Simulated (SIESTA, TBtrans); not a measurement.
# Transport through 13 atomic layers of GaAs(001), As-terminated, between Fe(100) leads (relaxed at zero bias, lead layers held), part 2 of 4

A study of how the conductance of 13 atomic layers of GaAs(001), As-terminated, between Fe(100) leads (relaxed at zero bias, lead layers held) changes with the level of theory. The current runs along the third cell vector; the first and last atoms are layers of the leads.

SIESTA 5.4.2 and TBtrans 5.4.2; PBE, numerical atomic orbitals (DZP), PseudoDojo norm-conserving files converted to PSML; other levels are named step by step (the session's first sound run).

So far. Step 2 (Relaxing the channel): The path lists 10 of the run's 15 geometries, picked evenly, with step numbers rebuilt afterwards that can be off by one. From the first geometry to the last the energy changes by -0.228 eV. Step 3 (One principal layer of the lead): SIESTA lists orbital radii in bohr. The longest on the lead's atoms, 6.58 bohr, is 3.48 Å, so two such orbitals overlap up to 6.96 Å; the nearest atoms of layers two apart are 10.11 Å apart.

**4. Self-consistent junction, 0 V, case PBE, DZP, periodic**

This step: PBE, numerical atomic orbitals (DZP), PseudoDojo norm-conserving files converted to PSML; periodic run of the junction (SIESTA 5.4.2).

System of this step: 13 atomic layers of GaAs(001), As-terminated, between Fe(100) leads as built, then relaxed. The cell holds 47 atoms: 34 Fe, 7 As and 6 Ga. Its edges and angles: a = 4.002 Å, b = 4.002 Å, c = 43.422 Å, α = 90.0°, β = 90.0°, γ = 90.0°. Regions: left electrode layer, 12 atoms (12 Fe); scattering region, 23 atoms (10 Fe, 7 As and 6 Ga); right electrode layer, 12 atoms (12 Fe). The structure's axis is c.

The junction runs as a periodic cell, and its Hamiltonian is saved for the transmission.

DEV.fdf

```
SystemLabel DEV
NumberOfAtoms 47
NumberOfSpecies 3
%block ChemicalSpeciesLabel
  1 26 Fe
  2 33 As
  3 31 Ga
%endblock ChemicalSpeciesLabel
LatticeConstant 1.0 Ang
%block LatticeVectors
  4.002224 0.000000 0.000000
  0.000000 4.002224 0.000000
  0.000000 0.000000 43.421556
%endblock LatticeVectors
AtomicCoordinatesFormat Ang
%block AtomicCoordinatesAndAtomicSpecies
  0.000000 0.000000 0.707500 1
  2.001112 2.001112 0.707500 1
  2.001112 0.000000 2.122500 1
  0.000000 2.001112 2.122500 1
  0.000000 0.000000 3.537500 1
  2.001112 2.001112 3.537500 1
  2.001112 0.000000 4.952500 1
  0.000000 2.001112 4.952500 1
  0.000000 0.000000 6.367500 1
  2.001112 2.001112 6.367500 1
  2.001112 0.000000 7.782500 1
  0.000000 2.001112 7.782500 1
  -0.000000 -0.000000 9.189261 1
  2.001112 2.001112 9.194773 1
  2.001112 0.000000 10.589354 1
  -0.000000 2.001111 10.653809 1
  0.000004 -0.000005 12.098840 2
  2.001111 -0.000001 13.737310 3
  2.001115 2.001111 15.175326 2
  0.000001 2.001111 16.652230 3
  0.000001 0.000000 18.096942 2
  2.001112 0.000002 19.552652 3
  2.001114 2.001113 21.002718 2
  0.000002 2.001112 22.453873 3
  0.000000 0.000000 23.909711 2
  2.001112 0.000001 25.354535 3
  2.001111 2.001113 26.833711 2
  -0.000001 2.001112 28.269334 3
  0.000024 -0.000007 29.907695 2
  2.001120 -0.000000 31.360481 1
  0.000003 2.001111 31.414796 1
  0.000003 0.000002 32.821342 1
  2.001112 2.001113 32.816036 1
  2.001113 0.000001 34.227278 1
  0.000001 2.001114 34.232411 1
  0.000000 0.000000 35.639056 1
  2.001112 2.001112 35.639056 1
  2.001112 0.000000 37.054056 1
  0.000000 2.001112 37.054056 1
  0.000000 0.000000 38.469056 1
  2.001112 2.001112 38.469056 1
  2.001112 0.000000 39.884056 1
  0.000000 2.001112 39.884056 1
  0.000000 0.000000 41.299056 1
  2.001112 2.001112 41.299056 1
  2.001112 0.000000 42.714056 1
  0.000000 2.001112 42.714056 1
%endblock AtomicCoordinatesAndAtomicSpecies
%block DM.InitSpin
  1 2.50
  2 2.50
  3 2.50
  4 2.50
  5 2.50
  6 2.50
  7 2.50
  8 2.50
  9 2.50
  10 2.50
  11 2.50
  12 2.50
  13 2.50
  14 2.50
  15 2.50
  16 2.50
  30 2.50
  31 2.50
  32 2.50
  33 2.50
  34 2.50
  35 2.50
  36 2.50
  37 2.50
  38 2.50
  39 2.50
  40 2.50
  41 2.50
  42 2.50
  43 2.50
  44 2.50
  45 2.50
  46 2.50
  47 2.50
%endblock DM.InitSpin
XC.Functional GGA
XC.Authors PBE
PAO.BasisSize DZP
PAO.EnergyShift 0.01 Ry
PAO.SplitNorm 0.15
Mesh.Cutoff 300 Ry
ElectronicTemperature 300 K
Spin polarized
MaxSCFIterations 200
SCF.MustConverge true
SCF.DM.Tolerance 0.0001
SCF.H.Tolerance 0.001 eV
SCF.Mixer.Method Pulay
SCF.Mixer.Weight 0.05
SCF.Mixer.History 10
WriteMullikenPop 1
%block kgrid.MonkhorstPack
  6 0 0 0.0
  0 6 0 0.0
  0 0 2 0.0
%endblock kgrid.MonkhorstPack
%block TS.Elecs
  Left
  Right
%endblock TS.Elecs
%block TS.Elec.Left
  HS ELEC.TSHS
  DM-init bulk
  chemical-potential Left
  semi-inf-direction -A3
  electrode-position 1
  bulk true
  Eta 0.0001 eV
  Out-of-core true
  tbt.Out-of-core false
%endblock TS.Elec.Left
%block TS.Elec.Right
  HS ELEC.TSHS
  DM-init bulk
  chemical-potential Right
  semi-inf-direction +A3
  electrode-position end -1
  bulk true
  Eta 0.0001 eV
  Out-of-core true
  tbt.Out-of-core false
%endblock TS.Elec.Right
%block TS.ChemPots
  Left
  Right
%endblock TS.ChemPots
%block TS.ChemPot.Left
  mu V/2
  contour.eq
    begin
      C-Left
      T-Left
    end
%endblock TS.ChemPot.Left
%block TS.Contour.C-Left
  part circle
  from -110.0 eV + V/2 to -10 kT + V/2
  points 40
  method g-legendre
%endblock TS.Contour.C-Left
%block TS.Contour.T-Left
  part tail
  from prev to inf
  points 10
  method g-fermi
%endblock TS.Contour.T-Left
%block TS.ChemPot.Right
  mu -V/2
  contour.eq
    begin
      C-Right
      T-Right
    end
%endblock TS.ChemPot.Right
%block TS.Contour.C-Right
  part circle
  from -110.0 eV - V/2 to -10 kT - V/2
  points 40
  method g-legendre
%endblock TS.Contour.C-Right
%block TS.Contour.T-Right
  part tail
  from prev to inf
  points 10
  method g-fermi
%endblock TS.Contour.T-Right
TS.Elecs.Neglect.Principal true
TS.Contours.Eq.Pole 2.5 eV
%block TS.Contours.nEq
  neq
%endblock TS.Contours.nEq
%block TS.Contour.nEq.neq
  part line
  from -|V|/2 - 5 kT to |V|/2 + 5 kT
  delta 0.02 eV
  method mid-rule
%endblock TS.Contour.nEq.neq
Diag.ParallelOverK true
SaveElectrostaticPotential true
DM.UseSaveDM true
SolutionMethod diagon
TS.HS.Save true
```

Run with:

```sh
OMP_NUM_THREADS=1 mpirun -n 8 siesta DEV.fdf > periodic.scf0.out
```

Log:

```text
[set-up: chosen lines alone; mixer, timer, moment and ruler lines and repeats of a warning are left out throughout]
                           *  WELCOME TO SIESTA  *
reinit: Reading from file DEV.fdf
reinit: System Label: DEV
Semicore shell(s) with  8 electrons included in the valence for Fe
Semicore shell(s) with 10 electrons included in the valence for As
Semicore shell(s) with 10 electrons included in the valence for Ga
# WARNING: This information might be incomplete!
siesta: System type = bulk
initatomlists: Number of atoms, orbitals, and projectors:     47   880   846
redata: Spin configuration                          = collinear
redata: Mesh Cutoff                                 =   300.0000 Ry
redata: Max. number of SCF Iter                     =      200
Total number of electrons:   727.000000
siesta: k-grid: Number of k-points = 46
Attempting to read DM from file... Failed...
InitMesh: MESH = 48 x 48 x 480 = 1105920
InitMesh: Mesh cutoff (required, used) =   300.000   337.733 Ry
[...]
iscf     Eharris(eV)        E_KS(eV)     FreeEng(eV)     dDmax    Ef(eV) dHmax(eV)
   scf:    1  -147992.289099  -148439.832792  -148439.910487  0.491100 -2.255324 48.622365
   scf:    2  -139520.365408  -145691.930774  -145692.009082  0.291435 -3.497537402.169884
   scf:    3  -141909.244622  -147393.241752  -147393.337606  0.506994 -2.832930271.622748
   scf:    4  -148551.085190  -148455.166335  -148455.246217  0.209107 -2.908949 78.154930
   scf:    5  -148416.823738  -148489.792787  -148489.873782  0.107741 -2.924943 59.168979
   scf:    6  -148548.967923  -148544.973425  -148545.067938  0.181969 -2.999661 11.951013
   scf:    7  -148512.486656  -148544.596589  -148544.693327  0.112764 -3.280460 36.321622
   scf:    8  -148575.891891  -148572.095831  -148572.193137  0.101519 -3.483760 20.638975
   scf:    9  -148610.108703  -148599.160030  -148599.257279  0.078986 -3.873099  4.416816
   scf:   10  -148604.770043  -148603.822411  -148603.924106  0.047774 -4.081090  4.012407
   scf:   11  -148604.114819  -148604.079208  -148604.181163  0.014662 -4.075255  2.942145
   scf:   12  -148604.300571  -148604.224270  -148604.326001  0.007346 -4.065407  2.306382
   scf:   13  -148604.401036  -148604.350831  -148604.452257  0.004667 -4.086566  1.016762
   scf:   14  -148604.554678  -148604.467958  -148604.568826  0.007502 -4.094845  1.051790
   scf:   15  -148604.590913  -148604.534902  -148604.635262  0.003802 -4.099857  0.688949
   scf:   16  -148604.551907  -148604.546612  -148604.646746  0.000989 -4.100147  0.654082
   scf:   17  -148604.616992  -148604.587268  -148604.686957  0.003067 -4.107169  0.607759
   scf:   18  -148604.688452  -148604.644346  -148604.742802  0.005089 -4.100878  0.460122
   scf:   19  -148604.619858  -148604.642696  -148604.741044  0.003141 -4.101353  0.826460
   scf:   20  -148604.746802  -148604.700992  -148604.798590  0.005993 -4.103464  0.334676
   scf:   21  -148604.730513  -148604.716126  -148604.813526  0.002521 -4.106930  0.403053
   scf:   22  -148604.723871  -148604.721585  -148604.818954  0.000888 -4.108693  0.240123
   scf:   23  -148604.742372  -148604.732362  -148604.829673  0.001827 -4.111751  0.153754
   scf:   24  -148604.741548  -148604.737003  -148604.834263  0.001121 -4.110660  0.182039
[... further lines left out ...]
   scf:   30  -148604.757362  -148604.756103  -148604.853432  0.001153 -4.102621  0.048369
   scf:   31  -148604.756396  -148604.756280  -148604.853630  0.000526 -4.102465  0.052532
   scf:   32  -148604.757135  -148604.756710  -148604.854112  0.000829 -4.101645  0.024354
   scf:   33  -148604.756902  -148604.756811  -148604.854251  0.000459 -4.101229  0.026086
   scf:   34  -148604.757006  -148604.756908  -148604.854452  0.001148 -4.100372  0.029428
   scf:   35  -148604.756937  -148604.756924  -148604.854512  0.000379 -4.100300  0.021049
   scf:   36  -148604.756901  -148604.756913  -148604.854535  0.000188 -4.100320  0.017475
   scf:   37  -148604.756891  -148604.756902  -148604.854564  0.000283 -4.100306  0.018271
   scf:   38  -148604.756859  -148604.756879  -148604.854610  0.000502 -4.100268  0.013715
   scf:   39  -148604.756827  -148604.756852  -148604.854651  0.000507 -4.100123  0.013117
   scf:   40  -148604.756766  -148604.756808  -148604.854692  0.000535 -4.099902  0.009897
   scf:   41  -148604.756752  -148604.756780  -148604.854709  0.000324 -4.099792  0.011395
   scf:   42  -148604.756730  -148604.756754  -148604.854723  0.000215 -4.099764  0.008789
   scf:   43  -148604.756724  -148604.756739  -148604.854731  0.000151 -4.099737  0.008104
   scf:   44  -148604.756609  -148604.756672  -148604.854756  0.000557 -4.099640  0.005099
   scf:   45  -148604.756596  -148604.756634  -148604.854767  0.000290 -4.099639  0.005700
   scf:   46  -148604.756517  -148604.756574  -148604.854779  0.000424 -4.099593  0.003633
   scf:   47  -148604.756534  -148604.756554  -148604.854782  0.000160 -4.099579  0.003675
   scf:   48  -148604.756479  -148604.756516  -148604.854787  0.000255 -4.099569  0.002318
   scf:   49  -148604.756475  -148604.756496  -148604.854789  0.000140 -4.099580  0.003427
   scf:   50  -148604.756390  -148604.756442  -148604.854792  0.000349 -4.099540  0.001162
   scf:   51  -148604.756431  -148604.756437  -148604.854793  0.000038 -4.099542  0.001256
   scf:   52  -148604.756430  -148604.756434  -148604.854793  0.000023 -4.099540  0.001028
   scf:   53  -148604.756424  -148604.756429  -148604.854793  0.000040 -4.099528  0.000782
SCF Convergence by DM+H criterion
max |DM_out - DM_in|         :     0.0000401608
max |H_out - H_in|      (eV) :     0.0007815225
SCF cycle converged after 53 iterations
[...]
siesta: E_KS(eV) =          -148604.7564
[...]
Max    0.388815    constrained
[...]
[... cut ...]
[...]
siesta: Final energy (eV):
siesta:  Band Struct. =  -23992.383541
siesta:       Kinetic =   78123.329084
siesta:       Hartree =  442353.642372
siesta:         Edftu =       0.000000
siesta:       Eso     =       0.000000
siesta:    Ext. field =       0.000000
siesta:         Exch. =  -23108.636848
siesta:         Corr. =   -1302.678316
siesta:     Bulk bias =       0.000000
siesta:   Exch.-corr. =  -24411.315163
siesta:  Ion-electron = -965029.785111
siesta:       Ion-ion =  320359.372390
siesta:       Ekinion =       0.000000
siesta: D3 dispersion =       0.000000
siesta:         Total = -148604.756429
siesta:         Fermi =      -4.099528
[...]
WARNING: BASIS_ENTHALPY and BASIS_HARRIS_ENTHALPY files are deprecated. They will be removed in future releases.
[...]
Job completed
Job completed
```

Elapsed: 31 min, on 8 MPI ranks of Arm Neoverse V2, shared host; peak memory 3.4 GiB.

This step gave:

- free energy: -148604.8548 eV
- Fermi energy: -4.100 eV
- orbitals: 880

Mulliken moment by element, in μB:

```csv
element,atoms,mean,spread (r.m.s.),least,largest
Fe,34,2.28,0.11,2.20,2.58
As,7,-0.02,0.05,-0.11,0.02
Ga,6,0.00,0.01,-0.01,0.01
```

The atoms farthest from the mean of their element:

```csv
atom,"x, y, z (Å)",Mulliken moment (μB)
Fe31,"0.00, 2.00, 31.41",2.58
Fe15,"2.00, 0.00, 10.59",2.57
Fe16,"0.00, 2.00, 10.65",2.52
Fe30,"2.00, 0.00, 31.36",2.52
Fe33,"2.00, 2.00, 32.82",2.40
Fe14,"2.00, 2.00, 9.19",2.39
Fe2,"2.00, 2.00, 0.71",2.20
Fe45,"2.00, 2.00, 41.30",2.20
```

This run is periodic; the leads' self-energies come in only at the next step. The largest force on an atom between the electrode layers is 0.39 eV/Å.

(Part 2 of 4 ends here.)

[Logs are printed without paths, hosts, clocks, repeated set-up lines and the standing remarks that a program may print on its own settings, such as how far it seeks lower states.]

[Hosts, paths, dates, database ids (printed as entryN), source tags and the programs' standing remarks are cut or masked in the printed files.]

[The hand estimate by Mott's formula is printed only where it lies within 25 % of the full integral.]
